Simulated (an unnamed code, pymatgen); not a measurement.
## From a powder pattern to the unit cell

A single-phase powder gives the lines below with neutrons of λ = 1.622 Å. It contains La, Si and Be.

The pattern is calculated, not measured: kinematic powder neutron diffraction, constant wavelength, bound coherent scattering lengths of natural elements, Lorentz factor 1/(sin² θ cos θ), nuclear scattering alone (pymatgen; no thermal factor). Listed are lines of intensity 0.1 or more between 5° and 70°.

```csv
2θ (°),I
20.535,35.2
21.934,0.6
25.095,1.8
32.641,8.3
33.569,11.8
36.819,33.4
39.286,7.2
41.769,37.5
44.728,19.6
45.078,100.0
47.187,84.0
49.349,5.7
51.506,55.3
51.970,61.8
56.021,11.3
56.630,0.2
56.881,6.1
63.129,0.7
64.651,0.6
64.821,38.4
64.978,26.0
66.645,6.0
67.591,3.7
68.391,34.1
69.602,11.8
```

Q: What are the crystal system, the lattice parameters and the possible space groups?

The lines index on orthorhombic axes, where 1/d² = h²/a² + k²/b² + l²/c². Least squares over the listed lines gives 1/a² = 0.042952, 1/b² = 0.012076 and 1/c² = 0.071757 Å⁻².

```
2θ (°)  1/d² obs  hkl  1/d² calc
20.535   0.04830  020    0.04830
21.934   0.05503  110    0.05503
25.095   0.07176  001    0.07176
32.641   0.12006  021    0.12006
33.569   0.12679  111    0.12678
36.819   0.15164  130    0.15163
39.286   0.17181  200    0.17181
41.769   0.19322  040    0.19321
44.728   0.22011  220    0.22011
45.078   0.22339  131    0.22339
47.187   0.24356  201    0.24356
49.349   0.26497  041    0.26497
51.506   0.28703  002    0.28703
51.970   0.29186  221    0.29187
56.021   0.33533  022    0.33533
56.630   0.34206  112    0.34206
56.881   0.34484  150    0.34485
63.129   0.41660  151    0.41660
```

(The table shows the first 18 lines; the rest index alike.) Cell: a = 4.8252 Å, b = 9.1000 Å, c = 3.7331 Å; volume 163.9 Å³. The axes may be named in another order, which changes the symbols below.

All indices obey h+k=2n, so the lattice is C-centred (C). The space group sets no further condition on zones or rows. Absences alone leave C222, Cmm2, C2mm, Cm2m and Cmmm; intensities must choose among them.

The lines alone don't give the cell's content. In the model, 2 formula units of LaBe4Si fill the cell, 13.7 Å³ a site, density 4.11 g/cm³.

Structure used (LaBe4Si, Cmmm (no. 65)):

```csv
site,atom,x,y,z
2a,La,0,0,0
2c,Si,1/2,0,1/2
4f,Be,1/4,1/4,1/2
4i,Be,0,0.3074,0
```

The structure is made up (other elements in a known structure type) and was relaxed with DFT (PBE) in that symmetry; it need not be stable.

What the underlying runs cost (LaBe4Si), all on 4 threads of Arm Neoverse V2, shared host:

| program | run | level | atoms | k-mesh | cutoff | wall time |
| --- | --- | --- | --- | --- | --- | --- |
| pymatgen | neutron powder pattern | – | – | – | – | 1.1 s |
| unnamed code | cell relaxation | PBE | 6 | 6×6×7 | 420 eV | 10 s |

[Logs are printed without paths, hosts, clocks, repeated set-up lines and the standing remarks that a program may print on its own settings, such as how far it seeks lower states.]

[A formula made up here can match a known compound.]
